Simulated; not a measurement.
# Magnetic starts on NiSb in the NiAs structure

Several magnetic starts are tried on NiSb in the NiAs structure.

Main program and level: unnamed code; PBEsol with U = 6.6 eV on Ni d, ortho-atomic projectors; plane waves, U on orthogonalised atomic orbitals unless named otherwise, collinear spin, no spin–orbit coupling.

### Step 1. Starting point

Symmetry: P6_3/mmc, No. 194, hexagonal system. The conventional cell has a = 3.938 Å, b = 3.938 Å, c = 5.182 Å, α = 90.00°, β = 90.00°, γ = 120.00°. Ni has 2 Ni at 2.59 Å and 6 Sb at 2.62 Å nearest. Nearest to Sb lie 6 Ni at 2.62 Å. NiAs prototype, lattice guessed from radii. Farther neighbours are not listed.

This cell was built for the study (NiAs prototype, lattice guessed from radii), not taken from an experiment; the compound need not form in this structure.

The cell was relaxed beforehand under PBE with U = 6.9 eV on Ni d, ortho-atomic projectors, from parallel moments.

### Step 2. Probe run

One run in the crystal's own cell, under PBEsol with U = 6.6 eV on Ni d, ortho-atomic projectors, shows which elements keep a moment. Transition or f elements with 0.3 μB or more enter the spin model; moments induced on other atoms do not.

Contents of input.yaml:

```yaml
crystal:
  lattice:
    - [3.938220511, 0.0, 0.0]
    - [-1.969110256, 3.410599008, 0.0]
    - [0.0, 0.0, 5.181509139]
  atoms:
    - { symbol: Ni, position: [0.0, 0.0, 0.0], spin: 1.0 }
    - { symbol: Ni, position: [0.0, 0.0, 0.5], spin: 1.0 }
    - { symbol: Sb, position: [0.333333333, 0.666666667, 0.25] }
    - { symbol: Sb, position: [0.666666667, 0.333333333, 0.75] }
magnetization:
  spin_polarized: true
kpoints:
  mp_grid: { grid: [11, 11, 8] }
hamiltonian:
  xc: pbesol
  hubbard:
    sites: [{ species: Ni, l: d, u_eff: 6.6 }]
    projectors: ortho-atomic
scf:
  occupations: { method: fermi_dirac, width: 0.1 }
output:
  eigenvalues: true
```

Launch:

```sh
$ dft run input.yaml --threads 4 --pin off --max-ram 8192MiB --backend cpu --events-out ev --progress --plain --runs-dir out
```

Numbers of over 12 decimals in the logs are rounded to 6 here.

What it wrote:

```text
Engine: dft, aarch64-unknown-linux-gnu
Pseudopotentials: kind: paw
Pseudopotential: Ni, paw, valence charge 18, recommended cutoff 420 eV (normal), Ni.paw
Pseudopotential: Sb, paw, valence charge 15, recommended cutoff 420 eV (normal), Sb.paw
Functional definition: PBEsol
  exchange = pbesol_x
  correlation = pbesol_c
Crystal: 4 atoms, lattice volume = 69.596 Å³
Basis set: ecut = 420 eV, 1385 PW (Γ)
Bands: 41, of which v1, the nominal top of the filled ones, is band 33 counted from 1 (32 counted from 0)
Symmetry: 24 space group operations
Space group: P63/mmc (ITA 194), of the structure as read, at distance tolerance 4.1e-5 Å
Magnetic group: BNS 194.263 (UNI 1493), of the structure as read, at distance tolerance 4.1e-5 Å
k-points: 80 of 968
Non-local potential: Ni, projectors of the file, l = 0: 3, l = 1: 2, l = 2: 3, l = 3: 1
Non-local potential: Sb, projectors of the file, l = 0: 2, l = 1: 2, l = 2: 2, l = 3: 2
PAW form: soft (Blöchl's): semilocal exchange-correlation on the pseudo side does not see the compensation charge
PAW frozen core: Ni, regenerated for the run's functional, and the local potential with it (the file was generated under x = pbe(κ = 0.804, μ = 0.219515), c = pbe(β = 0.066725))
PAW frozen core: Sb, regenerated for the run's functional, and the local potential with it (the file was generated under x = pbe(κ = 0.804, μ = 0.219515), c = pbe(β = 0.066725))
PAW one-centre angular grid: Ni, 590 points (default); XC on 64 Gauss nodes
PAW one-centre angular grid: Sb, 590 points (default); XC on 64 Gauss nodes
Initial density: superposition of atomic densities (chi_scale 0.1, normalization cell)
Starting moments: Σ|m| = 2 μB on 2 of 4 sites
Initial wavefunctions: pseudopotential atomic-orbital guess
Functional: x = pbesol(κ = 0.804, μ = 0.123457), c = pbesol(β = 0.046)
SCF iter   1: F=—  HF=-24425.196280 eV  |F-HF|=—  |Δ(HF+E_count)|=         —  Δρ=1.64e-1 (↑4.54e-2 ↓1.64e-1)  dr2=2.76e1  dr2_m=2.45e0  M=0.245 μB ∫|m|=0.410 μB  β_m=0.30  ethr=3.10e-3  ⟨swp⟩=7.0  Hψ=25656  notcnv=0  defer=27
preconditioner: auto → Kerker (q_TF=auto, 2.704 Å⁻¹)  [metal: Δε(μ)=0.044 eV  Ē_g=19.178 eV  σ=0.100 eV  W_gap=0.11  n_scr=22 (ndim 8)  ℏωp=31.5 eV  f_vac=0.000  D(μ)=1.35/eV (n_scr^D=8)]
spin=Collinear: Kerker preconditioning applied to the charge; magnetization (m = ρ↑ − ρ↓) channel mixes plain (no charge-response kernel on spin).
SCF iter   2: F=—  HF=-24422.730583 eV  |F-HF|=—  |Δ(HF+E_count)|=    2.47e0  Δρ=4.95e-2 (↑3.45e-2 ↓4.95e-2)  dr2=3.27e0  dr2_m=8.31e-1  M=0.365 μB ∫|m|=0.602 μB  β_m=0.30  ethr=3.10e-3  ⟨swp⟩=3.3  Hψ=15146  notcnv=0  defer=266
[...]
SCF 1 converged in 18 iterations: F = -24422.032393 eV  dr2 = 3.51e-10
[...]
Symmetry: 1 space group operations
k-points: 485 of 968 (time reversal used)
[...]
spin=Collinear: Kerker preconditioning applied to the charge; magnetization (m = ρ↑ − ρ↓) channel mixes plain (no charge-response kernel on spin).
[...]
an SCF from ferromagnetic starting moments (1.00, 1.00, 0.00, 0.00 Bohr magnetons, atom by atom) was given up at its iteration 6, no further under the state that the run had reached than its residuals left open, since its moments had collapsed: that state stands; the SCF set out from the atoms and, under a Hubbard term, can stand on another filling of the shells than the run's state, so that by this SCF it is not known whether that order lies lower
WARN: the starting moments were not kept: the SCF closed with an absolute magnetisation of 1.2e-5 μB, where they sum to 2 μB in size (2 sites). That is at most 0.1 of that sum. Measured as dr2_m measures the in/out step, that magnetisation stands 1.3e-10 eV from none, at or under the dr2_threshold of 1.0e-7 eV: it is no larger than a step whose dr2_m would equal this threshold. The system may hold no moment; this SCF [...]
SCF converged after 18 iterations
Magnetization: -0.0000 μB (33.0000 up, 33.0000 down)
Absolute magnetization: 0.0000 μB (∫|ρ↑−ρ↓|, with the PAW one-centre terms)
Spin contamination: 0.0000 ħ² per cell (⟨S²⟩ above its minimum at these occupations)
Per-site moments (μB) at R_I (Å): [(-4.886976324912762e-6, 1.068686), (-4.8869763250451294e-6, 1.068686), (3.6951968786446665e-7, 1.079447), (3.695196877543528e-7, 1.079447)]
Free energy (F): -24422.032393 eV
Harris-Foulkes:  -24422.032393 eV  (|F-HF|=2.11e-10)
Internal energy: -24421.980166 eV  (E = F + TS)
E sigma→0 (E₀):  -24422.006280 eV
Entropy (-TS):   -0.052227 eV (-13.057 meV/atom)
Fermi energy:    14.407470 eV
--- Per-component energies (eV) ---
  E_band       = -893.670011
  E_kinetic    = 995.194299
  E_local      = -11212.446206  (includes V_loc(G=0)·N_el)
  E_nonlocal   = 2031.819759
  E_hartree    = 4920.083890
  E_xc         = -444.369638
  E_vxc        = -412.701665  (∫ρ·V_xc dr)
  E_hubbard    = 4.829890  (on-site DFT+U / exact-exchange correction)
  E_vhub       = -50.918363  (the Hubbard potential's part of the band-sum identity)
  E_paw        = -12216.728335  (= ΣΔE_a)
  E_vpaw       = -2084.788425  (= ΣTr[D̂ρ^β])
  E_aug_tail   = 0.000946  (compensation charges beyond the density's cutoff)
  E_ewald      = -8501.423064
  E_core_change = 1.058292  (= ΣΔE_core)
  E_smearing   = -0.052227  (= −TS)
  E_closure    = -0.000000  (closes the sum)
  Σ components = -24422.032393   (vs F -24422.032393, Δ=0.00e0)
--- Band table (eV; the first three rows and the last of 160) ---
  k-point 0 ↑: bands = [... 29 lower, 12.3029, 13.7002, 15.4118, 15.4118, 17.1014, 17.1014, 17.8908, 18.5249, ... 4 higher]
  k-point 1 ↑: bands = [... 29 lower, 12.1798, 13.6577, 15.5645, 15.5645, 17.0957, 17.0957, 18.0493, 18.0583, ... 4 higher]
  k-point 2 ↑: bands = [... 29 lower, 11.8848, 13.6320, 15.9386, 15.9386, 17.0384, 17.0651, 17.0651, 18.4994, ... 4 higher]
  k-point 79 ↓: bands = [... 29 lower, 11.3814, 12.2190, 12.2190, 12.7180, 12.7180, 18.6931, 18.6931, 21.6855, ... 4 higher]
Occupation matrices written to <dir>
```

Wall time 47 s (4 threads of Arm Neoverse V2, shared host); peak memory 2.2 GiB.

In the SCF lines HF is the Harris–Foulkes energy and dr2 the Hartree energy of the density residual, in eV; the loop may stop once dr2 is under the threshold and the program's other checks hold. Hψ counts applications of the Hamiltonian.

No atom keeps a moment above 0.05 μB.

The run ends non-magnetic; no element reaches 0.3 μB.

### Step 3. Parallel+ start

The parallel start is run again with a narrower occupation width, which is kinder to small moments.

input.yaml, as its differences from that of step 2:

```diff
@@ -20,3 +20,3 @@
 scf:
-  occupations: { method: fermi_dirac, width: 0.1 }
+  occupations: { method: fermi_dirac, width: 0.08 }
 output:
```

What it wrote:

```text
[...]
Crystal: 4 atoms, lattice volume = 69.596 Å³
Basis set: ecut = 420 eV, 1385 PW (Γ)
Bands: 41, of which v1, the nominal top of the filled ones, is band 33 counted from 1 (32 counted from 0)
[... 1 set-up line left out ...]
[...]
k-points: 80 of 968
[...]
Starting moments: Σ|m| = 2 μB on 2 of 4 sites
[...]
SCF iter   1: F=—  HF=-24425.188258 eV  |F-HF|=—  |Δ(HF+E_count)|=         —  Δρ=1.64e-1 (↑4.53e-2 ↓1.64e-1)  dr2=2.76e1  dr2_m=2.45e0  M=0.242 μB ∫|m|=0.410 μB  β_m=0.30  ethr=3.10e-3  ⟨swp⟩=6.8  Hψ=25578  notcnv=0  defer=22
[...]
SCF iter  18: F=-24422.022971 eV  HF=-24422.022971 eV  |F-HF|=1.78e-10  |Δ(HF+E_count)|=  1.56e-10  Δρ=4.22e-7 (↑3.60e-7 ↓4.22e-7)  dr2=3.94e-10  dr2_m=1.59e-11  M=-0.000 μB ∫|m|=0.000 μB  ethr=9.46e-12  ⟨swp⟩=1.0  Hψ=13631  notcnv=0
SCF 1 converged in 18 iterations: F = -24422.022971 eV  dr2 = 3.94e-10
[...]
[... 1 set-up line left out ...]
k-points: 485 of 968 (time reversal used)
[...]
SCF converged after 18 iterations
Magnetization: -0.0000 μB (33.0000 up, 33.0000 down)
Absolute magnetization: 0.0000 μB (∫|ρ↑−ρ↓|, with the PAW one-centre terms)
[...]
Per-site moments (μB) at R_I (Å): [(-5.35272299605895e-6, 1.068686), (-5.352722996322511e-6, 1.068686), (3.9463983046642193e-7, 1.079447), (3.946398303870968e-7, 1.079447)]
Free energy (F): -24422.022971 eV
[...]
Internal energy: -24421.989298 eV  (E = F + TS)
E sigma→0 (E₀):  -24422.006134 eV
Entropy (-TS):   -0.033673 eV (-8.418 meV/atom)
Fermi energy:    14.406309 eV
[...]
--- Band table (eV; the first three rows and the last of 160) ---
  k-point 0 ↑: bands = [... 29 lower, 12.3034, 13.6994, 15.4116, 15.4116, 17.1012, 17.1012, 17.8907, 18.5246, ... 4 higher]
  k-point 1 ↑: bands = [... 29 lower, 12.1803, 13.6569, 15.5642, 15.5642, 17.0956, 17.0956, 18.0492, 18.0579, ... 4 higher]
  k-point 2 ↑: bands = [... 29 lower, 11.8851, 13.6313, 15.9384, 15.9384, 17.0380, 17.0650, 17.0650, 18.4993, ... 4 higher]
  k-point 79 ↓: bands = [... 29 lower, 11.3807, 12.2189, 12.2189, 12.7183, 12.7183, 18.6929, 18.6929, 21.6853, ... 4 higher]
Occupation matrices written to <dir>
```

Run time: 47 s. Hardware: 4 threads; peak memory 2.2 GiB; 3 min of CPU time.

No atom keeps a moment above 0.05 μB.

The run ends non-magnetic.

### Step 4. Compensated q=(0,1/2,0) +−+− start

Some crystals lose a parallel moment but keep an opposed one, so this pattern is tried.

input.yaml, the sections that differ from step 3:

```yaml
crystal:
  lattice:
    - [3.938220511, 0.0, 0.0]
    - [-3.938220512, 6.821198016, 0.0]
    - [0.0, 0.0, 5.181509139]
  atoms:
    - { symbol: Ni, position: [0.0, 0.0, 0.0], spin: 1.0 }
    - { symbol: Ni, position: [0.0, 0.5, 0.0], spin: -1.0 }
    - { symbol: Ni, position: [0.0, 0.0, 0.5], spin: 1.0 }
    - { symbol: Ni, position: [0.0, 0.5, 0.5], spin: -1.0 }
    - { symbol: Sb, position: [0.333333333, 0.3333333335, 0.25] }
    - { symbol: Sb, position: [0.333333333, 0.8333333335, 0.25] }
    - { symbol: Sb, position: [0.666666667, 0.1666666665, 0.75] }
    - { symbol: Sb, position: [0.666666667, 0.6666666665, 0.75] }
kpoints:
  mp_grid: { grid: [12, 6, 8] }
output:
  eigenvalues: true
  write_density: true
  write_potential: true
  elf: true
  volumetric_format: npy
# magnetization, hamiltonian, scf: as in step 3
```

What it wrote:

```text
[...]
Crystal: 8 atoms, lattice volume = 139.193 Å³
Basis set: ecut = 420 eV, 2743 PW (Γ)
Bands: 82, of which v1, the nominal top of the filled ones, is band 66 counted from 1 (65 counted from 0)
Symmetry: 8 space group operations
[...]
k-points: 125 of 576
[...]
Starting moments: Σ|m| = 4 μB on 4 of 8 sites
[...]
k-point 1 ↑: bands = [... 62 lower, 12.6649, 13.6602, 14.1613, 15.5650, 15.5650, 15.9449, 17.0962, 17.0962, ... 12 higher]
  k-point 2 ↑: bands = [... 62 lower, 13.2359, 13.6339, 14.8093, 15.9392, 15.9392, 16.7201, 16.7671, 17.0377, ... 12 higher]
  k-point 124 ↓: bands = [... 62 lower, 12.3826, 12.3826, 13.0409, 13.0409, 13.0409, 13.0409, 18.1297, 18.1297, ... 12 higher]
Occupation matrices written to <dir>
[key lines of the parts left out:]
SCF converged after 18 iterations
Magnetization: 0.0000 μB (66.0000 up, 66.0000 down)
Free energy (F): -48844.046476 eV
Fermi energy:    14.422238 eV
```

Elapsed: 3.8 min, on 4 threads; peak memory 4.9 GiB; 15 min of CPU time.

No atom keeps a moment above 0.05 μB.

The run ends non-magnetic.

### Step 5. Compensated q=(0,1/2,1/2) +−+− start

Some crystals lose a parallel moment but keep an opposed one, so this pattern is tried.

This run holds the same structure in another cell (c 5.182 → 6.508 Å, α 90.0 → 52.8°, β 90.0 → 107.6°).

input.yaml, the sections that differ from step 4:

```yaml
crystal:
  lattice:
    - [3.938220511, 0.0, 0.0]
    - [-3.938220512, 6.821198016, 0.0]
    - [-1.969110256, 3.410599008, 5.181509139]
  atoms:
    - { symbol: Ni, position: [0.0, 0.0, 0.0], spin: 1.0 }
    - { symbol: Ni, position: [0.0, 0.5, 0.0], spin: -1.0 }
    - { symbol: Ni, position: [0.0, 0.75, 0.5], spin: 1.0 }
    - { symbol: Ni, position: [0.0, 0.25, 0.5], spin: -1.0 }
    - { symbol: Sb, position: [0.333333333, 0.2083333335, 0.25] }
    - { symbol: Sb, position: [0.333333333, 0.7083333335, 0.25] }
    - { symbol: Sb, position: [0.666666667, 0.7916666665, 0.75] }
    - { symbol: Sb, position: [0.666666667, 0.2916666665, 0.75] }
kpoints:
  mp_grid: { grid: [11, 11, 11] }
output:
  eigenvalues: true
# magnetization, hamiltonian, scf: as in step 4
```

What it wrote:

```text
[... 7 set-up lines left out ...]
Crystal: 8 atoms, lattice volume = 139.193 Å³
Basis set: ecut = 420 eV, 2729 PW (Γ)
Bands: 82, of which v1, the nominal top of the filled ones, is band 66 counted from 1 (65 counted from 0)
Symmetry: 4 space group operations
[...]
SCF iter  18: F=-48844.044164 eV  HF=-48844.044164 eV  |F-HF|=8.73e-11  |Δ(HF+E_count)|=  6.98e-10  Δρ=5.37e-7 (↑5.37e-7 ↓5.37e-7)  dr2=1.03e-9  dr2_m=1.64e-10  M=0.000 μB ∫|m|=0.000 μB  β_m=1.00  ethr=4.05e-11  ⟨swp⟩=1.0  Hψ=39605  notcnv=0
SCF iter  19: F=-48844.044164 eV  HF=-48844.044164 eV  |F-HF|=3.64e-11  |Δ(HF+E_count)|=  3.13e-10  Δρ=2.07e-7 (↑2.07e-7 ↓2.07e-7)  dr2=7.54e-11  dr2_m=3.41e-11  M=0.000 μB ∫|m|=0.000 μB  ethr=1.00e-12  ⟨swp⟩=1.7  Hψ=45345  notcnv=0
SCF 1 converged in 19 iterations: F = -48844.044164 eV  dr2 = 7.54e-11
[...]
```

Run time: 6.2 min. Hardware: 4 threads; peak memory 4.6 GiB.

The run was stopped unfinished when the time set aside for it ran out, so what it printed is not taken as a result.

### Step 6. What came out

- start “parallel ++”: non-magnetic
- start “compensated q=(0,1/2,0) +−+−”: non-magnetic

In words: NiSb in the NiAs structure keeps no moment at this level from any start that finished. The cell was built from a prototype and relaxed; a distortion that needs a larger cell, or another structure that the compound may prefer, is not captured.

[Logs and program files are shortened in this print: banners, set-up blocks, solver, clock and traceback lines can be left out without a mark of their own.]

[Logs are printed without paths, hosts, clocks, repeated set-up lines and the standing remarks that a program may print on its own settings, such as how far it seeks lower states.]

[Hosts, paths, dates, database ids (printed as entryN), source tags and the programs' standing remarks are cut or masked in the printed files.]

[Where a cell is said to come from a database of computed structures, the database is the Materials Project.]
